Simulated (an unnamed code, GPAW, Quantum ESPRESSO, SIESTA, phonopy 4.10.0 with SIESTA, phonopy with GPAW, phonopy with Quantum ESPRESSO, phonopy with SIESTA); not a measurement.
# AgGeI3 (Pm-3m): frozen phonons in the unit cell, part 3 of 3

Wanted: relaxed cell and Γ modes of AgGeI3 (Pm-3m), from more than one program.

Quantum ESPRESSO 7.5; DFT LDA, scalar-relativistic, plane waves, JTH PAW pseudopotentials (first level; the others are named where they enter).

So far, highest optical zone-centre mode (no LO-TO term) (cm⁻¹): step 5 (force constants by phonopy, Quantum ESPRESSO LDA (own cell)) 113; step 8 (force constants by phonopy, GPAW LDA (own cell)) 116; step 12 (from forces to phonons, SIESTA LDA TZP (own cell)) 157.

The structure was built from a prototype and need not be the compound's stable phase.

**14. Relaxing the cell, SIESTA LDA SZP**

A level has its own equilibrium cell, which is sought here; levels that aren't relaxed below take the first one's cell. Strictly confined atomic orbitals (SZP) keep the basis small; forces then carry an error of the basis and a ripple from the real-space grid.

This step: DFT LDA, numerical atomic orbitals (SZP), PseudoDojo norm-conserving pseudopotentials converted to PSML (SIESTA 5.4.2).

relax.py

```python
import os
import numpy as np
from ase.io import read, write
from ase.units import Rydberg
from ase.calculators.siesta import Siesta
from ase.calculators.siesta.parameters import Species
from ase.constraints import FixSymmetry
from ase.optimize import BFGS
from ase.filters import FrechetCellFilter

def calculator(label):
    return Siesta(label='siesta', directory=label, command='mpirun -n 4 siesta < PREFIX.fdf > PREFIX.out', xc='PW92', basis_set='SZP',
                  energy_shift=0.005 * Rydberg, mesh_cutoff=800 * Rydberg, spin='non-polarized', pseudo_path=os.path.abspath('pseudo'), symlink_pseudos=True,
                  species=[Species(symbol=e, basis_set='SZP', pseudopotential=e + '.psml') for e in ['Ag', 'Ge', 'I']],
                  fdf_arguments={'kgrid.MonkhorstPack': ['6 0 0 0.0', '0 6 0 0.0', '0 0 6 0.0'], 'SCF.DM.Tolerance': 1e-6, 'MaxSCFIterations': 200, 'SCF.MustConverge': True,
                                 'ElectronicTemperature': '0.1 eV', 'SCF.Mixer.Weight': 0.2, 'SCF.Mixer.History': 8, 'Diag.ParallelOverK': True,
                                 'Grid.CellSampling': ['0.5 0.5 0.0', '0.5 0.0 0.5', '0.0 0.5 0.5']})

atoms = read('POSCAR')
atoms.set_constraint(FixSymmetry(atoms, symprec=1e-3))
atoms.calc = calculator('relax')
opt = BFGS(FrechetCellFilter(atoms), trajectory='relax.traj')
if not opt.run(fmax=0.002, steps=80):
    raise RuntimeError('relaxation not converged')
print('cell', atoms.cell.cellpar().round(4), 'volume per atom', round(atoms.get_volume() / len(atoms), 4))
```

POSCAR

```
Ag Ge I 
 1.0000000000000000
     5.5488003999999975    0.0000000000000000    0.0000000000000000
     0.0000000000000000    5.5488003999999975    0.0000000000000000
     0.0000000000000000    0.0000000000000000    5.5488003999999975
 Ag  Ge  I  
   1   1   3
Direct
  0.0000000000000000  0.0000000000000000  0.0000000000000000
  0.5000000000000000  0.5000000000000000  0.5000000000000000
  0.5000000000000000  0.5000000000000000  0.0000000000000000
  0.5000000000000000  0.0000000000000000  0.5000000000000000
  0.0000000000000000  0.5000000000000000  0.5000000000000000
```

On the command line:

```bash
python relax.py
```

The log of the run:

```text
[clock times left out]
Step          Energy          fmax
BFGS:    0    -7703.253860        0.402016
BFGS:    1    -7703.260551        0.376960
BFGS:    2    -7703.311063        0.020848
BFGS:    3    -7703.311216        0.001157
cell [ 5.6577  5.6577  5.6577 90.     90.     90.    ] volume per atom 36.2207
```

The steps of the relaxation:

| step | energy less that of the first step (eV) | volume (Å³) |
| --- | --- | --- |
| 1 | 0.0000 | 170.84 |
| 2 | -0.0067 | 171.43 |
| 3 | -0.0572 | 180.55 |
| 4 | -0.0574 | 181.10 |

| conventional cell, symmetrised | before | after | change |
| --- | --- | --- | --- |
| a (Å) | 5.549 | 5.658 | +2.0 % |
| b (Å) | 5.549 | 5.658 | +2.0 % |
| c (Å) | 5.549 | 5.658 | +2.0 % |
| volume (Å³/atom) | 34.17 | 36.22 | +6.0 % |

The relaxed structure:

```xyz
5
Lattice="5.6577 0.0000 0.0000 0.0000 5.6577 0.0000 0.0000 0.0000 5.6577" Properties=species:S:1:pos:R:3 pbc="T T T"
Ag    0.0000    0.0000    0.0000
Ge    2.8289    2.8289    2.8289
I     2.8289    2.8289    0.0000
I     2.8289    0.0000    2.8289
I     0.0000    2.8289    2.8289
```

Worked out from the results:

| Quantity | Value |
| --- | --- |
| volume per atom | 36.22 Å³ |

Its volume is 6.0 % above that of the first level, more than one functional should allow: the basis or the potentials of one of the two are at fault.

**15. Forces on displaced atoms, SIESTA LDA SZP (own cell)**

forces.py

```python
import os
import numpy as np
from ase.io import read, write
from ase.units import Rydberg
from ase.calculators.siesta import Siesta
from ase.calculators.siesta.parameters import Species
from glob import glob

def calculator(label):
    return Siesta(label='siesta', directory=label, command='mpirun -n 4 siesta < PREFIX.fdf > PREFIX.out', xc='PW92', basis_set='SZP',
                  energy_shift=0.005 * Rydberg, mesh_cutoff=800 * Rydberg, spin='non-polarized', pseudo_path=os.path.abspath('pseudo'), symlink_pseudos=True,
                  species=[Species(symbol=e, basis_set='SZP', pseudopotential=e + '.psml') for e in ['Ag', 'Ge', 'I']],
                  fdf_arguments={'kgrid.MonkhorstPack': ['6 0 0 0.0', '0 6 0 0.0', '0 0 6 0.0'], 'SCF.DM.Tolerance': 1e-6, 'MaxSCFIterations': 200, 'SCF.MustConverge': True,
                                 'ElectronicTemperature': '0.1 eV', 'SCF.Mixer.Weight': 0.2, 'SCF.Mixer.History': 8, 'Diag.ParallelOverK': True,
                                 'Grid.CellSampling': ['0.5 0.5 0.0', '0.5 0.0 0.5', '0.0 0.5 0.5']})

forces = []
for name in sorted(glob('POSCAR-*')):
    atoms = read(name, format='vasp')
    atoms.calc = calculator(name.replace('POSCAR', 'disp'))
    forces.append(atoms.get_forces())
    print(name, 'energy', round(atoms.get_potential_energy(), 6), 'eV  largest force', round(float(abs(forces[-1]).max()), 5), 'eV/A', flush=True)
np.save('forces.npy', np.array(forces))
```

POSCAR

```
Ag Ge I 
 1.0000000000000000
     5.6577295999999988    0.0000000000000000    0.0000000000000000
     0.0000000000000000    5.6577295999999988    0.0000000000000000
     0.0000000000000000    0.0000000000000000    5.6577295999999988
 Ag  Ge  I  
   1   1   3
Direct
  0.0000000000000000  0.0000000000000000  0.0000000000000000
  0.5000000000000000  0.5000000000000000  0.5000000000000000
  0.5000000000000000  0.5000000000000000  0.0000000000000000
  0.5000000000000000  0.0000000000000000  0.5000000000000000
  0.0000000000000000  0.5000000000000000  0.5000000000000000
```

displace.py

```python
import phonopy
from phonopy.interface.calculator import read_crystal_structure, write_supercells_with_displacements

cell, info = read_crystal_structure('POSCAR', interface_mode='vasp')
ph = phonopy.Phonopy(cell, supercell_matrix=[1, 1, 1], primitive_matrix='P')
ph.generate_displacements(distance=0.01)
write_supercells_with_displacements('vasp', ph.supercell, ph.supercells_with_displacements)
ph.save('phonopy_disp.yaml')
print(len(ph.supercells_with_displacements), 'displaced supercells of', len(ph.supercell), 'atoms')
```

On the command line:

```bash
python displace.py
python forces.py
```

The log of the run:

```text
POSCAR-001 energy -7703.295285 eV  largest force 0.01712 eV/A
POSCAR-002 energy -7703.295097 eV  largest force 0.03908 eV/A
POSCAR-003 energy -7703.295078 eV  largest force 0.0424 eV/A
```

Numbers from this step:

```yaml
net_force_left_over_by_displaced_cell: 2.00e-5, 1.00e-5, 1.70e-4 eV/Å
```

The largest force components lie between 0.017 and 0.042 eV/Å.

**16. From forces to phonons, SIESTA LDA SZP (own cell)**

phonons.py

```python
import numpy as np
import phonopy

ph = phonopy.load('phonopy_disp.yaml', produce_fc=False, is_nac=False)
f = np.load('forces.npy')
ph.forces = f - f.mean(axis=1, keepdims=True)
ph.produce_force_constants()
ph.symmetrize_force_constants()
ph.run_qpoints([[0, 0, 0]])
print('THz', np.round(ph.qpoints.frequencies[0], 3))
ph.set_irreps([0, 0, 0], degeneracy_tolerance=0.05)
ph.show_irreps()
```

On the command line:

```bash
python phonons.py
```

The log of the run:

```text
THz [-2.397 -2.397 -2.397 -1.679 -1.679 -1.679 -1.285 -1.285 -1.285 -0.
 -0.     0.     4.504  4.504  4.504]

-------------------------------
  Irreducible representations
-------------------------------
q-point: [0. 0. 0.]
Point group: m-3m
Point group at q-point: m-3m

Original rotation matrices:

     1         2         3         4         5         6
 --------  --------  --------  --------  --------  --------
  1  0  0  -1  0  0   0 -1  0   0  1  0  -1  0  0   1  0  0
  0  1  0   0 -1  0   1  0  0  -1  0  0   0 -1  0   0  1  0
  0  0  1   0  0 -1   0  0  1   0  0 -1   0  0  1   0  0 -1

     7         8         9        10        11        12
 --------  --------  --------  --------  --------  --------
[...]
13        14        15        16        17        18
 --------  --------  --------  --------  --------  --------
[...]
37        38        39        40        41        42
[...]
43        44        45        46        47        48
[...]
Transformation matrix:

 1.000  0.000  0.000
 0.000  1.000  0.000
[...]
C2        sgd       C3        S6        C4        S4
[...]
C3        S6        C2        sgd       C3        S6
[...]
C4        S4        C3        S6        C4        S4
[...]
C3        S6        C2        sgd       C3        S6
 --------  --------  --------  --------  --------  --------
[...]
C2        sgd       C3        S6        C4        S4
 --------  --------  --------  --------  --------  --------
[...]
0  0 -1   0  0  1   0  0 -1   0  0  1   0  0 -1   0  0  1
  0 -1  0   0  1  0  -1  0  0   1  0  0   0  1  0   0 -1  0

Character table:

  1 (  -2.397): T1u
    ( 3,   0.0) ( 3, 180.0) ( 1,   0.0) ( 1, 180.0) ( 1, 180.0) ( 1,   0.0)
    ( 1,   0.0) ( 1, 180.0) ( 1, 180.0) ( 1,   0.0) ( 1, 180.0) ( 1,   0.0)
    ( 1, 180.0) ( 1,   0.0) ( 1, 180.0) ( 1,   0.0) ( 0,   0.0) ( 0,   0.0)
[...]
4 (  -1.679): T2u
[...]
7 (  -1.285): T1u
[...]
10 (  -0.000): T1u
[...]
13 (   4.504): T1u
[...]
( 0,   0.0) ( 0,   0.0) ( 1, 180.0) ( 1,   0.0) ( 0,   0.0) ( 0,   0.0)
    ( 1, 180.0) ( 1,   0.0) ( 0,   0.0) ( 0,   0.0) ( 1,   0.0) ( 1, 180.0)
```

Worked out from the results:

| Quantity | Value |
| --- | --- |
| highest optical zone-centre mode (no LO-TO term) | 150.2 cm⁻¹ |
| lowest optical zone-centre mode | -79.97 cm⁻¹ |

No LO-TO term; unit eigenvectors of the mass-weighted matrix. Modes at Γ, with each element's share of the kinetic energy (negative means imaginary):

| mode | frequency (cm⁻¹) | symmetry | Ag % | Ge % | I % |
| --- | --- | --- | --- | --- | --- |
| 1 | -80.0 | T1u | 62 | 3 | 35 |
| 2 | -80.0 | T1u | 62 | 3 | 35 |
| 3 | -80.0 | T1u | 62 | 3 | 35 |
| 4 | -56.0 | T2u | 0 | 0 | 100 |
| 5 | -56.0 | T2u | 0 | 0 | 100 |
| 6 | -56.0 | T2u | 0 | 0 | 100 |
| 7 | -42.9 | T1u | 19 | 47 | 34 |
| 8 | -42.9 | T1u | 19 | 47 | 34 |
| 9 | -42.9 | T1u | 19 | 47 | 34 |
| 10 | 0.0 | T1u | 19 | 13 | 68 |
| 11 | 0.0 | T1u | 19 | 13 | 68 |
| 12 | 0.0 | T1u | 19 | 13 | 68 |
| 13 | 150.2 | T1u | 0 | 37 | 63 |
| 14 | 150.2 | T1u | 0 | 37 | 63 |
| 15 | 150.2 | T1u | 0 | 37 | 63 |

The highest optical mode goes from 113 cm⁻¹ in the first level to 150 cm⁻¹, in a cell 6.0 % larger, far more than the cell should explain.

**17. The two compared: Quantum ESPRESSO LDA JTH PAW 50 (own cell) and SIESTA LDA SZP (own cell)**

The SIESTA run has an energy shift of 0.005 Ry.

Worked out from the results:

```yaml
root_mean_square_difference: 23.32 cm⁻¹
largest_difference: 36.81 cm⁻¹
```

Optical modes, paired by symmetry label. Frequencies side by side, by row:

| q (reciprocal lattice) | mode | Quantum ESPRESSO LDA JTH PAW 50 (own cell) (cm⁻¹) | SIESTA LDA SZP (own cell) (cm⁻¹) |
| --- | --- | --- | --- |
| 0 0 0 | 1 | -69.31 | -79.97 |
| 0 0 0 | 2 | -69.31 | -79.97 |
| 0 0 0 | 3 | -69.31 | -79.97 |
| 0 0 0 | 4 | -34.77 | -42.85 |
| 0 0 0 | 5 | -34.77 | -42.85 |
| 0 0 0 | 6 | -34.77 | -42.85 |
| 0 0 0 | 7 | -30.7 | -56.02 |
| 0 0 0 | 8 | -30.7 | -56.02 |
| 0 0 0 | 9 | -30.7 | -56.02 |
| 0 0 0 | 13 | 113.4 | 150.2 |
| 0 0 0 | 14 | 113.4 | 150.2 |
| 0 0 0 | 15 | 113.4 | 150.2 |

The largest difference on the solved modes is 36.8 cm⁻¹, 32 % of the first level's highest frequency, on a mode that goes from 113 to 150 cm⁻¹.

**18. The ladder**

Results are set side by side.

Optical modes at the zone centre, no LO-TO term. Levels:

| level | volume (Å³/atom) | highest (cm⁻¹) | median (cm⁻¹) | lowest optical (cm⁻¹) | imaginary modes |
| --- | --- | --- | --- | --- | --- |
| Quantum ESPRESSO LDA JTH PAW 50 (own cell) | 34.17 | 113.4 | -32.7 | -69.3 | 9 |
| GPAW LDA 500 (own cell) | 34.22 | 115.7 | -29.7 | -68.7 | 9 |
| SIESTA LDA TZP (own cell) | 32.93 | 157.2 | -44 | -75.4 | 9 |
| SIESTA LDA SZP (own cell) | 36.22 | 150.2 | -49.4 | -80 | 9 |

The highest mode spans 113.4 to 157.2 cm⁻¹ over the rows.

**19. What came out**

```yaml
space_group_after_relaxation: Pm-3m
highest_and_lowest_optical_mode_quantum_espresso_lda_jth_paw_50_own_cell: 113 and -69 cm⁻¹
highest_and_lowest_optical_mode_gpaw_lda_500_own_cell: 116 and -69 cm⁻¹
highest_and_lowest_optical_mode_siesta_lda_tzp_own_cell: 157 and -75 cm⁻¹
highest_and_lowest_optical_mode_siesta_lda_szp_own_cell: 150 and -80 cm⁻¹
highest_optical_zone_centre_mode_no_lo_to_term_first_level: 113.4 cm⁻¹
```

With Quantum ESPRESSO LDA the optical modes of AgGeI3 at the zone centre run from 69i to 113 cm⁻¹, so the structure is a saddle point at this level. Each in its own relaxed cell, GPAW LDA 500 misses Quantum ESPRESSO LDA JTH PAW 50 by 2.4 %, and SIESTA LDA TZP, the farthest, misses it by 21 % of its highest frequency (root mean square). Of the further levels SIESTA LDA TZP (own cell) and SIESTA LDA SZP (own cell) stand closest, 6.5 % apart by the same measure, nearer to each other than either is to the first. Imaginary modes count as negative numbers here; near zero a small change of the force constants moves a frequency far, so these shares overstate differences in soft modes and another measure could rank the levels otherwise. Where modes are paired by rank, a crossing of modes can hide larger changes than these shares show. Every level has imaginary modes at the zone centre, so this structure is a saddle point. These are harmonic frequencies at zero temperature: anharmonic shifts and linewidths and thermal expansion are left out. Spin-orbit coupling is left out, which can matter for the heavy elements here. In a metal the frequencies hang on the k mesh and the smearing, most of all near Kohn anomalies. The unnamed code's run uses PAW files made for PBE under another functional. The structure is a hypothetical one, built on a prototype. The electrons are smeared by 0.1 eV in the forces, which acts like an electron temperature; in a metal or semimetal, modes can move by several per cent with it and with the k mesh.

[Host names and launcher messages were left out of these logs when they were recorded.]

[Logs are printed without paths, hosts, clocks, repeated set-up lines and the standing remarks that a program may print on its own settings, such as how far it seeks lower states.]

[Hosts, paths, dates, database ids (printed as entryN), source tags and the programs' standing remarks are cut or masked in the printed files.]
